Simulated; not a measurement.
# Changing one interface of Cd/AlN/Cd, part 4 of 6

Aim: how does a layer inserted at one face change the conductance of Cd/AlN/Cd? Both electrodes are Cd hcp(0001); the barrier is AlN zinc blende(111) (whole bilayers). In the first transport cell, after relaxation, the nearest pair of electrode and barrier is Cd–N at 2.76 Å, at a slant, at the lower face and Cd–Al at 3.12 Å, at a slant, at the upper one. Added layers are forced onto the same net, whatever their own spacing. All share a net of side 3.071 Å, which strains the lower electrode by +1.4 % and the barrier by -1.3 %, against typed lattice constants near PBE's. The first steps treat the bulk electrodes alone.

PBE DFT, plane waves, PAW files (the session's first sound run).

So far, transmission at the Fermi level (a spin, zone mean): step 4 (T(E) of the junction, inserted clean, atomic planes in the barrier 6) 0.00720; step 5 (conductance on a fine mesh, inserted clean, atomic planes in the barrier 6) 0.00753. Also channels of the lower lead: step 4 0.660; step 5 0.706.

### 6. Relaxing the interfaces, 15 atoms, spin none, start network

This step: PBE DFT, plane waves, PAW files.

System of this step: Cd/1 monolayer of Ta/AlN/Cd. The cell holds 15 atoms: 8 Cd, 1 Ta, 3 N and 3 Al. Its edges and angles: a = 3.071 Å, b = 3.071 Å, c = 45.099 Å, α = 90.0°, β = 90.0°, γ = 120.0°. Vacuum lies along c.

The new interface needs a relaxation of its own, since bond lengths at the faces set the dipole and the overlap. A short slab in vacuum serves: only the barrier and the layers next to it are taken over, and later cells can add or drop layers in the barrier's middle. The dipole correction removes the field that unlike faces would set up across the vacuum.

The input, input.yaml:

```yaml
crystal:
  lattice:
    - [3.071, 0.0, 0.0]
    - [-1.5355, 2.659564015, 0.0]
    - [0.0, 0.0, 45.0989683546]
  atoms:
    - { symbol: Cd, position: [0.33333333, 0.66666667, 0.1773876497] }
    - { symbol: Cd, position: [0.0, 0.0, 0.2399834263] }
    - { symbol: Cd, position: [0.33333333, 0.66666667, 0.302579203] }
    - { symbol: Cd, position: [0.0, 0.0, 0.3651749797] }
    - { symbol: Ta, position: [0.33333333, 0.66666667, 0.4239761246] }
    - { symbol: "N", position: [0.66666667, 0.33333333, 0.4617876845] }
    - { symbol: Al, position: [0.0, 0.0, 0.4759973073] }
    - { symbol: "N", position: [0.0, 0.0, 0.5186261757] }
    - { symbol: Al, position: [0.33333333, 0.66666667, 0.5328357985] }
    - { symbol: "N", position: [0.33333333, 0.66666667, 0.5754646668] }
    - { symbol: Al, position: [0.66666667, 0.33333333, 0.5896742896] }
    - { symbol: Cd, position: [0.0, 0.0, 0.6348250203] }
    - { symbol: Cd, position: [0.33333333, 0.66666667, 0.697420797] }
    - { symbol: Cd, position: [0.0, 0.0, 0.7600165737] }
    - { symbol: Cd, position: [0.33333333, 0.66666667, 0.8226123503] }
kpoints:
  mp_grid: { grid: [8, 8, 1] }
scf:
  occupations: { method: fermi_dirac, width: 0.1 }
  max_iter: 150
hamiltonian:
  xc: pbe
efield:
  axis: 3
  dipole_correction: true
relax:
  f_tol: 0.04
  max_steps: 60
output:
  forces: true
```

The run is started by

```sh
> dft run input.yaml --threads 4 --pin off --max-ram 10240MiB --backend cpu --events-out ev --progress --plain --runs-dir out
```

Numbers of over 12 decimals in the logs are rounded to 6 here.

The log of the run:

```text
[...]
Crystal: 15 atoms, lattice volume = 368.347 Å³
Basis set: ecut = 420 eV, 7171 PW (Γ), exchange–correlation on 48×48×640 points (8 copies of the dense FFT grid, shifted against one another)
Bands: 119, of which v1, the nominal top of the filled ones, is band 99 counted from 1 (98 counted from 0)
Symmetry: 6 space group operations
[...]
k-points: 10 of 64 (time reversal used)
[...]
SCF iter   1: F=—  HF=-78738.074720 eV  |F-HF|=—  |Δ(HF+E_count)|=         —  Δρ=7.53e-3  dr2=6.04e1  ethr=1.77e-3  p=0.047 e·Å  D=2.32e-2 V/Å  ΔV_dip=-1.05 eV  dr2_dipole=7.54e1  V_vac-E_F(+/−)=3.37/4.42 eV  ⟨swp⟩=7.6  Hψ=4922  notcnv=0  defer=31
[...]
SCF iter   7: F=-78737.580173 eV  HF=-78737.580191 eV  |F-HF|=1.76e-5  |Δ(HF+E_count)|=   1.67e-6  Δρ=3.67e-5  dr2=1.65e-5  ethr=2.03e-8  p=-0.007 e·Å  D=-3.32e-3 V/Å  ΔV_dip=0.15 eV  dr2_dipole=4.18e-6  V_vac-E_F(+/−)=3.91/3.76 eV  ⟨swp⟩=4.8  Hψ=3654  notcnv=0
[...]
SCF 1 converged in 7 iterations: F = -78737.580173 eV  dr2 = 1.65e-5
[...]
relax step   1: F+E_penalty+E_count = -78737.58017300 eV  Δ(F+E_penalty+E_count) = +0.000e0 eV  max|allowed force component| = 2.238e0 eV/Å  Δτ_max = 0.0000 Å  (7 SCF iters, dr2 threshold 4.00e-5 eV, accepted)
[...]
SCF iter   5: F=-78738.040636 eV  HF=-78738.040642 eV  |F-HF|=6.24e-6  |Δ(HF+E_count)|=   9.52e-7  Δρ=4.63e-5  dr2=1.19e-5  ethr=5.08e-8  p=-0.006 e·Å  D=-3.00e-3 V/Å  ΔV_dip=0.14 eV  dr2_dipole=4.81e-7  V_vac-E_F(+/−)=3.89/3.76 eV  ⟨swp⟩=3.0  Hψ=4534  notcnv=0
[...]
SCF 2 converged in 5 iterations: F = -78738.040636 eV  dr2 = 1.19e-5
relax step   2: F+E_penalty+E_count = -78738.04063600 eV  Δ(F+E_penalty+E_count) = -4.605e-1 eV  max|allowed force component| = 8.928e-1 eV/Å  Δτ_max = 0.1950 Å  (5 SCF iters, dr2 threshold 1.00e-4 eV, accepted)
SCF iter   1: F=—  HF=-78738.354122 eV  |F-HF|=—  |Δ(HF+E_count)|=         —  Δρ=8.52e-3  dr2=6.66e-1  ethr=2.56e-3  p=-0.006 e·Å  D=-3.00e-3 V/Å  ΔV_dip=0.14 eV  dr2_dipole=7.78e-2  V_vac-E_F(+/−)=3.90/3.76 eV  ⟨swp⟩=4.6  Hψ=3120  notcnv=0  defer=46
[...]
SCF iter   6: F=-78738.254909 eV  HF=-78738.254910 eV  |F-HF|=7.50e-7  |Δ(HF+E_count)|=   1.32e-6  Δρ=2.63e-5  dr2=2.84e-6  ethr=2.53e-8  p=-0.006 e·Å  D=-2.95e-3 V/Å  ΔV_dip=0.13 eV  dr2_dipole=1.81e-7  V_vac-E_F(+/−)=3.89/3.75 eV  ⟨swp⟩=4.4  Hψ=3669  notcnv=0
SCF 3 converged in 6 iterations: F = -78738.254909 eV  dr2 = 2.84e-6
relax step   3: F+E_penalty+E_count = -78738.25490922 eV  Δ(F+E_penalty+E_count) = -2.143e-1 eV  max|allowed force component| = 3.076e-1 eV/Å  Δτ_max = 0.1940 Å  (6 SCF iters, dr2 threshold 4.98e-5 eV, accepted)
[...]
relax step   4: F+E_penalty+E_count = -78738.29402831 eV  Δ(F+E_penalty+E_count) = -3.912e-2 eV  max|allowed force component| = 5.463e-2 eV/Å  Δτ_max = 0.1944 Å  (6 SCF iters, dr2 threshold 1.12e-5 eV, accepted)
[...]
relax step   5: F+E_penalty+E_count = -78738.30182191 eV  Δ(F+E_penalty+E_count) = -7.794e-3 eV  max|allowed force component| = 4.527e-2 eV/Å  Δτ_max = 0.2000 Å  (7 SCF iters, accepted)
SCF iter   1: F=—  HF=-78738.303461 eV  |F-HF|=—  |Δ(HF+E_count)|=         —  Δρ=6.39e-4  dr2=3.83e-3  ethr=5.17e-6  p=-0.003 e·Å  D=-1.66e-3 V/Å  ΔV_dip=0.08 eV  dr2_dipole=3.69e-4  V_vac-E_F(+/−)=3.94/3.87 eV  ⟨swp⟩=4.0  Hψ=2757  notcnv=0  defer=62
[...]
SCF iter   6: F=-78738.303400 eV  HF=-78738.303400 eV  |F-HF|=1.23e-8  |Δ(HF+E_count)|=   9.72e-8  Δρ=2.06e-6  dr2=2.41e-8  ethr=5.08e-11  p=-0.004 e·Å  D=-2.05e-3 V/Å  ΔV_dip=0.09 eV  dr2_dipole=2.14e-9  V_vac-E_F(+/−)=3.94/3.85 eV  ⟨swp⟩=4.3  Hψ=3860  notcnv=0
SCF 6 converged in 6 iterations: F = -78738.303400 eV  dr2 = 2.41e-8
relax step   6: F+E_penalty+E_count = -78738.30340020 eV  Δ(F+E_penalty+E_count) = -1.578e-3 eV  max|allowed force component| = 3.220e-2 eV/Å  Δτ_max = 0.0340 Å  (6 SCF iters, accepted)
SCF converged after 6 iterations
Free energy (F): -78738.303400 eV
[...]
Internal energy: -78738.187797 eV  (E = F + TS)
E sigma→0 (E₀):  -78738.245599 eV
Entropy (-TS):   -0.115603 eV (-7.707 meV/atom)
Fermi energy:    8.323116 eV
Dipole field:    D = -0.002006 V/Å  (p = -0.004084 e·Å, saw-weighted, corrected)
Work function:   Φ+ = 3.9388 eV   Φ− = 3.8484 eV
[...]
--- Forces (eV/Å), atoms counted from 1 ---
  atom   1  Cd    -0.00000000    -0.00000000    -0.00408694
  atom   2  Cd     0.00000000     0.00000000    -0.00499297
  atom   3  Cd    -0.00000000    -0.00000000     0.03219998
  atom   4  Cd     0.00000000     0.00000000    -0.00270099
  atom   5  Ta    -0.00000000    -0.00000000    -0.01182463
  atom   6  N     -0.00000000    -0.00000000     0.00545292
  atom   7  Al     0.00000000     0.00000000    -0.00788967
  atom   8  N     -0.00000000    -0.00000000    -0.00702369
  atom   9  Al     0.00000000     0.00000000     0.01052692
  atom  10  N     -0.00000000    -0.00000000     0.00355524
  atom  11  Al     0.00000000     0.00000000    -0.00626818
  atom  12  Cd     0.00000000     0.00000000    -0.00130085
  atom  13  Cd    -0.00000000    -0.00000000    -0.00346967
  atom  14  Cd     0.00000000     0.00000000    -0.00191618
  atom  15  Cd    -0.00000000    -0.00000000    -0.00019100
  max |Σ_I F_I| component: 7.03e-5 eV/Å
--- Relaxed structure (6 steps of the walk, 6 accepted, 0 SCFs on fresh bases) ---
  F+E_penalty+E_count = -78738.30340020 eV   max|allowed force component| = 3.220e-2 eV/Å
  atoms:
    - { symbol: Cd, position: [0.333333, 0.666667, 0.189275] }
    - { symbol: Cd, position: [4.2062678593234625e-17, -1.2335811476632922e-17, 0.251444] }
    - { symbol: Cd, position: [0.333333, 0.666667, 0.309055] }
    - { symbol: Cd, position: [3.097208514444181e-17, -1.2335811476632908e-17, 0.366432] }
    - { symbol: Ta, position: [0.333333, 0.666667, 0.420697] }
    - { symbol: N, position: [0.666667, 0.333333, 0.456111] }
    - { symbol: Al, position: [2.59943149620199e-17, -1.2335811476632915e-17, 0.472675] }
    - { symbol: N, position: [2.4244558893897226e-17, -1.2335811476632915e-17, 0.513694] }
    - { symbol: Al, position: [0.333333, 0.666667, 0.529376] }
    - { symbol: N, position: [0.333333, 0.666667, 0.570597] }
    - { symbol: Al, position: [0.666667, 0.333333, 0.586870] }
[...]
- { symbol: Cd, position: [0.333333, 0.666667, 0.697882] }
    - { symbol: Cd, position: [2.508187884158123e-17, -1.233581147663292e-17, 0.755854] }
    - { symbol: Cd, position: [0.333333, 0.666667, 0.817267] }
```

Wall time 78 s (4 threads of Intel Xeon at 2.50GHz (Skylake/Cascade Lake), shared host); peak memory 1.3 GiB.

This run has no spin polarisation although its electron count is odd.

Relaxation path:

```csv
step,energy less that of the first step (eV),largest force component (eV/Å)
1,0.0000,2.2377
2,-0.4605,0.8928
3,-0.6747,0.3076
4,-0.7139,0.0546
5,-0.7216,0.0453
6,-0.7232,0.0322
```

Forces are held to the 6 operations that the run works with; a distortion that breaks them can't arise in this run.

The atoms that moved most (Å):

```csv
atom,dx,dy,dz,length
Cd1,0.000,0.000,0.536,0.536
Cd2,0.000,0.000,0.517,0.517
Cd3,0.000,0.000,0.292,0.292
Cd12,0.000,0.000,0.284,0.284
N6,0.000,0.000,-0.256,0.256
Cd15,0.000,0.000,-0.241,0.241
N8,0.000,0.000,-0.222,0.222
N10,0.000,0.000,-0.220,0.220
```

This step gave:

```yaml
free_energy: -78738.3034 eV
fermi_energy: 8.323 eV
```

The largest force component on a free atom ends at 0.032 eV/Å. At one or more of this run's solves the program warned of density in the dipole ramp over its bound, where dipole, forces and levels can be off.

### 7. Transmission over a wide range of energy, inserted 1 monolayer of Ta at the left face, gap between the electrodes 12.39 Å

This step: PBE DFT, plane waves, PAW files; ballistic transmission by layer matching between semi-infinite leads.

System of this step: Cd/1 monolayer of Ta/AlN/Cd. The cell holds 29 atoms: 22 Cd, 1 Ta, 3 N and 3 Al. Its edges and angles: a = 3.071 Å, b = 3.071 Å, c = 83.772 Å, α = 90.0°, β = 90.0°, γ = 120.0°. Regions: left electrode, 11 atoms (11 Cd); barrier, 7 atoms (1 Ta, 3 N and 3 Al); right electrode, 11 atoms (11 Cd). Vacuum lies along c.

A wide window again for the changed junction, to set beside the clean one.

The input, input.yaml:

```yaml
crystal:
  lattice:
    - [3.071, 0.0, 0.0]
    - [-1.5355, 2.659564015, 0.0]
    - [0.0, 0.0, 83.7723019882]
  atoms:
    - { symbol: Cd, position: [0.0, 0.0, 0.0835598382] }
    - { symbol: Cd, position: [0.33333333, 0.66666667, 0.1182017469] }
    - { symbol: Cd, position: [0.0, 0.0, 0.1528436556] }
    - { symbol: Cd, position: [0.33333333, 0.66666667, 0.1874855643] }
    - { symbol: Cd, position: [0.0, 0.0, 0.222127473] }
    - { symbol: Cd, position: [0.33333333, 0.66666667, 0.2567693817] }
    - { symbol: Cd, position: [0.0, 0.0, 0.2914112904] }
    - { symbol: Cd, position: [0.33333333, 0.66666667, 0.3260531991] }
    - { symbol: Cd, position: [0.0, 0.0, 0.3606951078] }
    - { symbol: Cd, position: [0.33333333, 0.66666667, 0.3953370165] }
    - { symbol: Cd, position: [0.0, 0.0, 0.4262260152] }
    - { symbol: Ta, position: [0.33333333, 0.66666667, 0.4554396633] }
    - { symbol: "N", position: [0.66666667, 0.33333333, 0.4745047331] }
    - { symbol: Al, position: [0.0, 0.0, 0.4834219686] }
    - { symbol: "N", position: [0.0, 0.0, 0.5055046577] }
    - { symbol: Al, position: [0.33333333, 0.66666667, 0.5139475328] }
    - { symbol: "N", position: [0.33333333, 0.66666667, 0.5361389254] }
    - { symbol: Al, position: [0.66666667, 0.33333333, 0.5448995586] }
    - { symbol: Cd, position: [0.0, 0.0, 0.5741117156] }
    - { symbol: Cd, position: [0.33333333, 0.66666667, 0.6046629835] }
    - { symbol: Cd, position: [0.0, 0.0, 0.6393048922] }
    - { symbol: Cd, position: [0.33333333, 0.66666667, 0.6739468009] }
    - { symbol: Cd, position: [0.0, 0.0, 0.7085887096] }
    - { symbol: Cd, position: [0.33333333, 0.66666667, 0.7432306183] }
    - { symbol: Cd, position: [0.0, 0.0, 0.777872527] }
    - { symbol: Cd, position: [0.33333333, 0.66666667, 0.8125144357] }
    - { symbol: Cd, position: [0.0, 0.0, 0.8471563444] }
    - { symbol: Cd, position: [0.33333333, 0.66666667, 0.8817982531] }
    - { symbol: Cd, position: [0.0, 0.0, 0.9164401618] }
kpoints:
  mp_grid: { grid: [12, 12, 1] }
scf:
  occupations: { method: fermi_dirac, width: 0.1 }
  max_iter: 150
hamiltonian:
  xc: pbe
output:
  transmission:
    kmesh: [12, 12]
    e_range: [-2, 3]
    de: 0.1
    leads: [[4, 6], [23, 25]]
  dos: { projected: true, e_range: [-6, 5], de: 0.05 }
  write_potential: true
  write_density: true
  volumetric_format: npy
  elf: true
```

The log of the run:

```text
[...]
Crystal: 29 atoms, lattice volume = 684.212 Å³
Basis set: ecut = 420 eV, 13311 PW (Γ)
Bands: 287, of which v1, the nominal top of the filled ones, is band 239 counted from 1 (238 counted from 0)
Symmetry: 6 space group operations
[...]
k-points: 19 of 144 (time reversal used)
[...]
SCF iter   1: F=—  HF=-194301.484421 eV  |F-HF|=—  |Δ(HF+E_count)|=         —  Δρ=6.71e-3  dr2=2.16e2  ethr=1.77e-3  ⟨swp⟩=5.8  Hψ=20541  notcnv=0  defer=227
[...]
SCF iter   9: F=-194300.651766 eV  HF=-194300.651766 eV  |F-HF|=5.25e-8  |Δ(HF+E_count)|=   8.46e-8  Δρ=1.22e-6  dr2=6.05e-8  ethr=2.10e-11  ⟨swp⟩=13.7  Hψ=24275  notcnv=0
SCF 1 converged in 9 iterations: F = -194300.651766 eV  dr2 = 6.05e-8
[...]
transmission: 133 of 1311 steps passed
transmission: 263 of 1311 steps passed
[...]
transmission: 1311 of 1311 steps passed
[...]
SCF converged after 9 iterations
Free energy (F): -194300.651766 eV
[...]
Internal energy: -194300.398340 eV  (E = F + TS)
E sigma→0 (E₀):  -194300.525053 eV
Entropy (-TS):   -0.253426 eV (-8.739 meV/atom)
Fermi energy:    10.963963 eV
[...]
--- Band table (eV; the first three rows and the last of 19) ---
  k-point 0: bands = [... 235 lower, 8.2538, 8.2538, 8.4923, 8.8265, 9.2746, 9.3761, 10.2507, 10.2848, ... 44 higher]
  k-point 1: bands = [... 235 lower, 8.1885, 8.4236, 8.7142, 8.9816, 9.4596, 9.5499, 10.4241, 10.4552, ... 44 higher]
  k-point 2: bands = [... 235 lower, 8.0155, 8.7741, 9.3152, 9.4392, 9.9904, 10.0037, 10.5887, 10.9239, ... 44 higher]
  k-point 18: bands = [... 235 lower, 11.4331, 11.5426, 11.5442, 11.5718, 11.5946, 11.6796, 11.7320, 11.7496, ... 44 higher]
--- Transmission ---
  basis      : 73 plane waves across, 69 finite elements along
  points     : 19, standing for a mesh of 12 x 12
[...]
channels       : 6.597222e-1 a spin
[...]
slowest decay  : 0.0442 /Å at (0.4167, 0.0000)
[...]
channels       : 6.597222e-1 a spin
[...]
slowest decay  : 0.0380 /Å at (0.4167, 0.0000)
  junction   : crystal 0 to crystal 1, 20.06 to 60.81 Å
    transmission   : 1.821301e-3 a spin
[...]
```

It took 6.2 min on 4 threads; peak memory 6.1 GiB; 24 min of CPU time.

This step gave:

```yaml
free_energy: -194300.6518 eV
fermi_energy: 10.96 eV
transmission_at_the_fermi_level_a_spin_zone_mean: 0.001821
channels_of_the_lower_lead: 0.6597
channels_of_the_upper_lead: 0.6597
potential_step_in_the_lower_lead: 33.6 meV
potential_step_in_the_upper_lead: 21.2 meV
```

One spin. Table of transmission, zone mean by energy, zero at the Fermi level:

```csv
energy (eV),"transmission, zone mean"
-2.00,0.0180
-1.90,0.0151
-1.70,0.0107
-1.60,0.00793
-1.50,0.00547
-1.30,0.00192
-1.20,0.00119
-1.10,0.00144
-0.90,0.00136
-0.80,0.00198
-0.60,0.00185
-0.50,0.00217
-0.40,0.00271
-0.20,0.00290
-0.10,0.00267
0.00,0.00182
0.20,0.00353
0.30,0.00586
0.40,0.0141
0.60,0.0101
0.70,0.0204
0.80,0.0468
1.00,0.123
1.10,0.143
1.20,0.111
1.40,0.117
1.50,0.131
1.60,0.0913
1.80,0.0720
1.90,0.0966
2.10,0.143
2.20,0.133
2.30,0.0923
2.50,0.107
2.60,0.155
2.70,0.220
2.90,0.260
3.00,0.347
```

One spin. Table of open channels, zone mean by energy, zero at the Fermi level:

```csv
energy (eV),lower lead,upper lead
-2.00,0.694,0.694
-1.80,0.757,0.715
-1.50,0.757,0.715
-1.30,0.757,0.757
-1.00,0.799,0.799
-0.80,0.882,0.882
-0.60,0.590,0.590
-0.30,0.507,0.507
-0.10,0.618,0.618
0.00,0.660,0.660
0.10,0.826,0.826
0.40,1.01,0.993
0.60,0.924,0.924
0.90,1.05,1.13
1.10,1.10,1.10
1.30,1.13,1.05
1.60,1.22,1.13
1.80,1.19,1.19
2.00,1.24,1.24
2.30,1.36,1.36
2.50,1.19,1.19
2.80,1.26,1.26
3.00,1.24,1.24
```

Transmission over k1 and k2. At 0.0000 eV from the Fermi level.

Ten even steps from '0' (0.00 × 1e-2) to '9' (2.60 × 1e-2):
```
000000000110
000000000191
000000000011
000010100000
000001100000
200011311000
000000110000
000000101000
011000000000
019100000000
001100000000
200000200000
```
Columns: k1 (b1) from -0.5 to 0.417; rows upwards: k2 (b2) from -0.5 to 0.417.

Open channels of the lower lead over k1 and k2. At 0.0000 eV from the Fermi level.

Ten even steps from '_' (0.00) to '@' (2.00):
```
__________________++++__
++____++++++____++++@@++
++__++++++++++++__++++++
++__++++++++++++++__++__
____++++++++++++++++____
@@____++++++++++++++____
______++++++++++++++++__
++__++__++++++++++++++__
++++++++__++++++++++++__
++++@@++++____++++++____
____++++________________
@@__++++++__@@__++++++__
```
Columns: k1 (b1) from -0.5 to 0.417; rows upwards: k2 (b2) from -0.5 to 0.417.

Projected DOS an atom over height of the atomic layer and energy from the Fermi level. Layers: Cd Cd Cd Cd Cd Cd Cd Cd Cd Cd Cd Ta N Al N Al N Al Cd Cd Cd Cd Cd Cd Cd Cd Cd Cd Cd; projections on atoms miss part of the total, and the computed bands can run out at the top of the range; a column is the mean of 2 neighbouring layers, the last of those left over.

Ten even steps from '0' (0.02 states/eV) to '9' (0.97 states/eV), each cell a mean:
```
000002212000000
000004112000000
000004222000000
000004232000000
000008212000000
000009211100000
000019311100011
111117311111111
111126101111111
111114001011111
000005001000000
111115001111111
111114001111111
222227001122222
222227001122222
222224005222222
222223015222222
222222066222222
222221056122222
222222198122222
111212663121212
111112775111111
```
Columns: height of the atomic layer (Å) from 8.45 to 76.8 (not evenly spaced); rows upwards: energy from the Fermi level (eV) from -6 to 5.

Electrostatic potential energy in the ca plane at fractional y = 0.667, with atoms of Cd and Ta and Al and N within 0.2 Å of it. With pseudopotentials it is smooth inside the atoms' cores, unlike the true potential.

Values in eV, 5 rows by 16 columns, each cell a mean:
```
 10  -3   9  12  10  12   2   2  11   8   8   0   5  10   9  11
 11   3  11  10   2  10   6   6   8  -3   6   4   7   8   3  10
 12  11  12   0 -17   4  12  11  -5 -29  -3   9   9   1  -3  -3
 13  12  13  -2 -20   2  12  12  -8 -31  -6   9  10   0   0  -9
 12   6  11   7  -6   8   8   8   4 -15   4   6   8   6  -2   8
```
Columns run along c (16.0 Å, from fractional 0.35 to 0.54 of the cell; values clipped at the 3rd and 97th percentile), rows up along a (3.1 Å). Atoms in or near the plane, at fractional coordinates: Cd at (0.40, 0.33), Ta at (0.46, 0.33), Al at (0.51, 0.33), N at (0.54, 0.33).

Valence density in the ca plane at fractional y = 0.667, with atoms of Cd and Ta and Al and N within 0.2 Å of it. It is the smooth field of the valence electrons, not physical close to the nuclei.

Values in e/Å³, 5 rows by 16 columns, each cell a mean:
```
 0  0  0  0  1  1  0  0  0  1  0  0  0  0  0  0
 0  0  1  0  0  0  0  1  0  0  0  0  0  0  0  0
 0  1 10  1  0  0  1  4  1  0  0  0  0  1  2  0
 0  2 15  1  0  0  1  4  1  0  0  0  0  1  3  0
 0  0  2  0  0  0  0  2  0  0  0  0  0  0  1  0
```
Columns run along c (16.0 Å, from fractional 0.37 to 0.56 of the cell), rows up along a (3.1 Å). Atoms in or near the plane, at fractional coordinates: Cd at (0.40, 0.33), Ta at (0.46, 0.33), Al at (0.51, 0.33), N at (0.54, 0.33).

ELF in the ca plane at fractional y = 0.667, with atoms of Cd and Ta and Al and N within 0.2 Å of it. It is the smooth field of the valence electrons, not physical close to the nuclei.

Ten even steps from '0' (0.03) to '9' (0.83), each cell a mean:
```
25898413678851012332354223321222222221123321
26898413678851012222354223321222222221123321
13676312578741357875334222212222222211122222
31233211244202799997312222222224553212222222
72111100110003995487301122222236985312233332
72111000110003994387300122222236995312233332
41222111244102899997312222222224664212222222
13566312468732368985333222222222332111222222
```
Columns run along c (16.0 Å, from fractional 0.46 to 0.66 of the cell), rows up along a (3.1 Å). Atoms in or near the plane, at fractional coordinates: Al at (0.51, 0.33), N at (0.54, 0.33), Cd at (0.60, 0.33).

At the Fermi level the transmission is 0.0018, as a zone mean for one spin on this coarse mesh. In the worse lead the potential repeats within 34 meV, which the program flags as too much for a lead, so G carries that doubt.

(Part 4 of 6 ends here.)

[Logs are printed without paths, hosts, clocks, repeated set-up lines and the standing remarks that a program may print on its own settings, such as how far it seeks lower states.]

[Hosts, paths, dates, database ids (printed as entryN), source tags and the programs' standing remarks are cut or masked in the printed files.]
